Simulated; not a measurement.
# Glassy 71SiO2-29BaO (mol %) (65 atoms) in motion, part 2 of 2

Aim: follow glassy 71SiO2-29BaO (mol %) (65 atoms) for a short time with forces from DFT, then look at structure and electrons in the last frame.

Kohn-Sham DFT, PBE, PAW (set soft_2), plane waves.

The cell: 17 Si, 7 Ba and 41 O. The quench rate of 100 K/ps is orders of magnitude faster than experiment. The starting topology of bonds comes from the classical model. The Brillouin zone is sampled at Γ only, in a cell whose shortest periodic width is 10 Å. The levels lack spin–orbit coupling.

So far, density (g/cm³): step 3 (distances and neighbours late in the run) 3.44.

## 4. Single point at the last frame

The last frame is solved again with fuller output, to read the electronic structure of a thermally displaced geometry.

File input.yaml:

```yaml
crystal:
  lattice:
    - [10.03371, 0.0, 0.0]
    - [0.0, 10.03371, 0.0]
    - [0.0, 0.0, 10.03371]
  atoms:
    - { symbol: Si, position: [0.08611, 0.99672, 0.44054] }
    - { symbol: Si, position: [0.47865, 0.21793, 0.30563] }
    - { symbol: Si, position: [0.238, 0.21962, 0.5396] }
    - { symbol: Si, position: [0.04531, 0.46058, 0.54716] }
    [... 55 atom lines left out ...]
    - { symbol: O, position: [0.794, 0.45042, 0.2685] }
    - { symbol: O, position: [0.23133, 0.15135, 0.12354] }
    - { symbol: O, position: [0.76645, 0.98009, 0.27213] }
    - { symbol: O, position: [0.08834, 0.15745, 0.50455] }
    - { symbol: O, position: [0.71984, 0.35119, 0.03115] }
    - { symbol: O, position: [0.66212, 0.75322, 0.60268] }
kpoints:
  mp_grid: { grid: [1, 1, 1] }
hamiltonian:
  xc: pbe
scf:
  occupations: { method: fermi_dirac, width: 0.025 }
output:
  forces: true
  stress: true
  populations: true
  dos:
    method: { smearing: { sigma: 0.1 } }
    de: 0.1
    projected: { site_lists: { Ba: [Ba], O: [O], Si: [Si] } }
  eigenvalues: true
  write_density: true
  write_potential: true
  volumetric_format: npy
```

On the command line:

```
> dft run input.yaml --threads 4 --pin off --max-ram 8192MiB --backend cpu --events-out ev --progress --plain --runs-dir out
```

Numbers of over 12 decimals in the logs are rounded to 6 here.

The log of the run:

```text
[...]
Crystal: 65 atoms, lattice volume = 1010.147 Å³
Basis set: ecut = 420 eV, 19837 PW (Γ), exchange–correlation on 144×144×144 points (8 copies of the dense FFT grid, shifted against one another)
Bands: 257, of which v1, the nominal top of the filled ones, is band 192 counted from 1 (191 counted from 0)
Symmetry: 1 space group operations
[...]
k-points: 1
[...]
SCF iter   1: F=—  HF=-75794.303044 eV  |F-HF|=—  |Δ(HF+E_count)|=         —  Δρ=2.13e-3  dr2=4.71e-2  ethr=1.77e-3  ⟨swp⟩=6.0  Hψ=1222  notcnv=0  defer=55
[...]
SCF iter   9: F=-75794.311170 eV  HF=-75794.311170 eV  |F-HF|=1.45e-8  |Δ(HF+E_count)|=   7.62e-8  Δρ=1.68e-6  dr2=3.15e-8  ethr=2.60e-11  ⟨swp⟩=25.0  Hψ=2408  notcnv=0
SCF 1 converged in 9 iterations: F = -75794.311170 eV  dr2 = 3.15e-8
[...]
SCF converged after 9 iterations
Free energy (F): -75794.311170 eV
[...]
Internal energy: -75794.311170 eV  (E = F + TS)
E sigma→0 (E₀):  -75794.311170 eV
Fermi energy:    6.330579 eV
[...]
--- Forces (eV/Å), atoms counted from 1 ---
  atom   1  Si     0.75431521     1.67487619     0.76496491
  atom   2  Si    -0.92119422    -0.32852970     0.25144404
  atom   3  Si    -0.43294458     2.65220647    -2.00532586
  atom   4  Si    -1.39737861    -1.76881601     1.84537031
  atom   5  Si    -1.69050152    -0.48740106    -0.35541012
  atom   6  Si     0.28424302    -2.70361785     0.27355018
  atom   7  Si     1.96714265    -1.10281618     2.19074358
  atom   8  Si    -1.43007712     2.49122916     0.64986386
  atom   9  Si    -0.62095282     1.13959956    -0.25224540
  atom  10  Si     2.19087752    -0.01884725     0.35786828
  atom  11  Si    -0.58504139    -0.98841970     1.12960864
  atom  12  Si    -0.72760960     1.77750766    -1.59413022
  atom  13  Si     0.09123480    -0.19703159    -3.14117602
  atom  14  Si     1.34179369    -0.03108728    -1.07608948
[...]
atom  64  O     -1.72126476    -0.33332725     0.26371756
  atom  65  O     -0.28243548    -1.39997764     0.26933850
  max |Σ_I F_I| component: 7.31e-5 eV/Å
--- Stress (GPa, compression-positive) ---
        2.881903      -0.417368      -0.021916
       -0.417368       1.588615       1.268867
       -0.021916       1.268867      -0.249649
  P = ⅓ Tr σ = 1.4070 GPa (14.070 kbar)
--- Band table (eV) ---
[...]
--- Löwdin populations: 65 sites ---
  site symbol       q [e]
     0     Si      2.2985
     1     Si      2.3655
     2     Si      2.3175
[...]
64      O      7.0255
  spilling = 0.014337 (of n_electrons = 384.000000)
```

The job ended after 19 s (4 threads of Arm Neoverse N1, shared host; peak memory 1.1 GiB; 71 s of CPU time).

Read from the output:

```yaml
free_energy: -75794.3112 eV
free_energy_per_atom: -1166.0663 eV/atom
scf_cycles: 9
pressure: 1.407 GPa
r_m_s_force_component: 1.251 eV/Å
longest_force: 4.338 eV/Å
fermi_energy: 6.331 eV
spacing_of_highest_filled_and_lowest_empty_level: 3.659 eV
spilling_of_the_projection: 0.01434
```

Neighbours are counted within 2.16 Å (O-Si), 3.33 Å (O-Ba), the cutoffs taken from the dynamics.

Length of the force by element and coordination:

```csv
element,coordination,atoms,mean length of the force (eV/Å),spread,least,most
Ba,all,7,1.27,0.350,0.791,1.85
Ba,5,1,1.48,0,1.48,1.48
Ba,6,1,1.85,0,1.85,1.85
Ba,7,5,1.11,0.263,0.791,1.55
O,all,41,1.91,0.809,0.607,3.77
O,2,14,1.94,0.862,0.608,3.77
O,3,22,1.83,0.767,0.607,3.40
O,4,5,2.19,0.766,1.52,3.59
Si,all,17,2.47,0.869,1.01,4.34
```

Löwdin charges by element and coordination (they lack the spilled electrons, 0.085 e an atom on average):

```csv
element,coordination,atoms,mean charge (e),spread,least,most
Ba,all,7,1.85,0.0122,1.84,1.87
Ba,5,1,1.86,0,1.86,1.86
Ba,6,1,1.84,0,1.84,1.84
Ba,7,5,1.86,0.0119,1.84,1.87
O,all,41,-0.870,0.0968,-1.04,-0.720
O,2,14,-0.813,0.0659,-0.967,-0.720
O,3,22,-0.894,0.0972,-1.04,-0.769
O,4,5,-0.922,0.0929,-1.04,-0.828
Si,all,17,1.66,0.059,1.54,1.75
```

States in the cell by windows of 1 eV, zero at the Fermi level; the larger projections on atomic orbitals stand beside the total:

| from (eV) | to (eV) | total | O p | Si p | Ba p |
| --- | --- | --- | --- | --- | --- |
| -18 | -17 | 4.1 | 0.1 | 0.5 | 0.0 |
| -17 | -14 | 0.0 | 0.0 | 0.0 | 0.0 |
| -14 | -13 | 6.9 | 0.2 | 0.1 | 6.6 |
| -13 | -12 | 19.6 | 1.2 | 0.2 | 17.9 |
| -12 | -11 | 21.6 | 5.3 | 0.4 | 13.8 |
| -11 | -10 | 8.7 | 5.6 | 0.7 | 0.4 |
| -10 | -9 | 11.0 | 7.6 | 1.3 | 0.2 |
| -9 | -8 | 16.9 | 12.5 | 3.0 | 0.1 |
| -8 | -7 | 13.5 | 10.2 | 2.4 | 0.1 |
| -7 | -6 | 24.3 | 19.4 | 2.4 | 0.2 |
| -6 | -5 | 38.9 | 33.3 | 2.4 | 0.4 |
| -5 | -4 | 45.0 | 40.6 | 1.5 | 0.5 |
| -4 | -3 | 43.0 | 39.5 | 1.1 | 0.6 |
| -3 | -2 | 32.8 | 30.7 | 0.7 | 0.4 |
| -2 | -1 | 5.7 | 5.4 | 0.2 | 0.0 |
| -1 | 1 | 0.0 | 0.0 | 0.0 | 0.0 |
| 1 | 2 | 2.0 | 0.1 | 0.1 | 0.0 |
| 2 | 3 | 2.9 | 0.3 | 0.5 | 0.0 |
| 3 | 4 | 19.4 | 1.5 | 2.8 | 0.0 |
| 4 | 5 | 31.6 | 2.5 | 5.6 | 0.0 |

Between -26 and -18 eV lie 79 more states.

The levels nearest the highest filled one (over half full), pooled over k-points and spins:

```csv
level less the highest filled one (eV),occupation
-0.462,2
-0.374,2
-0.224,2
-0.0555,2
-0.0287,2
0,2
3.66,0
4.60,0
4.87,0
5.20,0
5.29,0
5.34,0
```

Valence density in the ac plane at fractional y = 0.367, with atoms of Si and Ba and O within 0.2 Å of it. It is the smooth field of the valence electrons, not physical close to the nuclei.

Ten steps, logarithmic in the rise over the least value, from '0' (0.0 e/Å³) to '9' (6.8 e/Å³), each cell a mean:
```
5553358997410000024666311135
5543247986310000012332110134
4432124553200000001111000123
2211012222100000001100000001
1100000111100000011100000001
1100000111100000011110000011
2210000111100000012221000112
2211000111000000235554200112
2222222110000001356665410112
2234565320000002466456421122
4346898531000002466566423455
5346898631000011356665335887
6334676421000113344443236999
5212343210000135553211135787
3111112211001246764211124565
2210123332111235553112333333
4321123443111123321123454224
6653223432212211111124554345
9974222222233321000123443357
9985211111345531001122222247
7763100111345531012333211135
3431111222234321124676421012
3321123443222110136898521012
5543246875311000136898521124
```
Columns run along a (10.0 Å), rows up along c (10.0 Å). Atoms in or near the plane, at fractional coordinates: Si at (0.91, 0.30), Ba at (0.69, 0.58), O at (0.93, 0.47), O at (0.03, 0.19), O at (0.27, 0.96), O at (0.19, 0.53), O at (0.72, 0.03).

Electrostatic potential energy in the ac plane at fractional y = 0.367, with atoms of Si and Ba and O within 0.2 Å of it. With pseudopotentials it is smooth inside the atoms' cores, unlike the true potential.

Ten even steps from '0' (-36 eV) to '9' (11 eV), each cell a mean:
```
3357982005999999999757999875
4468994127999999999999999986
7778999889999999999999999988
8899999999999999999999999999
9999999999999999999999999999
9999999998999999999999999999
9999999999999999988888999999
9999999999999999875457899999
9999999999999998731113789999
8788767999999998620001589999
7676202799999998620002689888
7776101799999999852224798313
7888646899999999986667896000
8999999999999999789999997314
8999998888999997579999987657
7999987778899998899999872004
7999887667889999999999850001
5689987677899999999999861003
0049988788999999999999886454
0039998889998899999989998885
5579999999998899999888999998
9999999999999999998646999999
7789999988999999997101899998
5568996237999999997101899986
```
Columns run along a (10.0 Å; values clipped at the 3rd and 97th percentile), rows up along c (10.0 Å). Atoms in or near the plane, at fractional coordinates: Si at (0.91, 0.30), Ba at (0.69, 0.58), O at (0.93, 0.47), O at (0.03, 0.19), O at (0.27, 0.96), O at (0.19, 0.53), O at (0.72, 0.03).

Mean Löwdin charges: Ba +1.85, O -0.87, Si +1.66 e (they miss 1.4 % of the electrons, so they add up to more than the cell's charge).

A closer look about O55, which has 4 bonded neighbours where the commonest count for O is 3: 9 atoms, nearest first, numbered in the order of the input, with positions taken from that point.

```csv
atom,x,y,z,distance (Å),bonds,Löwdin charge (e),Fx,Fy,Fz (eV/Å)
O55,0.00,0.00,0.00,0.00,4,-0.85,-1.01,-0.89,1.11
Si1,1.55,0.36,-0.05,1.59,4,1.70,0.75,1.67,0.76
Si15,-1.22,1.12,-0.43,1.71,4,1.65,1.44,-0.05,-1.02
O62,-1.66,0.20,-1.74,2.42,3,-0.82,-2.20,-0.61,-0.58
O46,1.73,0.29,-1.67,2.42,3,-0.79,0.97,-0.88,2.82
O63,1.57,1.98,0.59,2.59,2,-0.72,2.29,-3.00,0.00
O25,-2.05,1.38,0.89,2.62,3,-0.95,-0.45,0.04,-0.49
O42,2.46,-0.65,0.87,2.69,3,-0.80,-0.62,0.73,-1.18
O58,-0.45,2.32,-1.36,2.72,2,-0.78,-1.55,-1.38,0.58
```

The column of bonds counts only the pairs O-Si within 2.16 Å, O-Ba within 3.33 Å; other neighbours, such as metal atoms beside each other in a compound, aren't counted, and periodic images can show an atom twice.

## 5. Summary of results

```json
{
  "mean temperature, second half": "921.3 K",
  "temperature swing, second half": "71.98 K",
  "free energy per atom": "-1166.0663 eV/atom",
  "pressure": "1.407 GPa",
  "r.m.s. force component": "1.251 eV/Å",
  "gap (highest filled to lowest empty level)": "3.659 eV",
  "wall time of the 2 DFT runs": "55 min"
}
```

In words: Over the second half of 400 fs the temperature averages 921 K with swings of 72 K r.m.s. The count of bonds goes from 114 in the first frame to 114 in the last, by one set of cutoffs: 4 pairs passed out of them and 4 came within. The run spans 0.40 ps, too short for its means to be equilibrium values. By these cutoffs 71 % of Ba atoms have 7, 54 % of O atoms have 3 and all Si atoms have 4 bonded neighbours. 66 % of the oxygens bridge two formers (Si) and 34 % are non-bridging. The highest filled and lowest empty levels differ by 3.66 eV (at Γ alone); a semilocal functional tends to put such gaps too low. In a disordered cell it changes from sample to sample, and tail or defect levels can set it.

Caveats: The network of bonds at the start is that of the classical potential that made the cell; in DFT 4 of its 114 bonded pairs passed out of the cutoffs and 4 came within them. The stress is far from hydrostatic: its diagonal is 2.9, 1.6, -0.2 GPa, compression counted positive. The pressure of a single frame lacks the kinetic term, about 0.82 GPa here.

[Logs are printed without paths, hosts, clocks, repeated set-up lines and the standing remarks that a program may print on its own settings, such as how far it seeks lower states.]

[Hosts, paths, dates, database ids (printed as entryN), source tags and the programs' standing remarks are cut or masked in the printed files.]
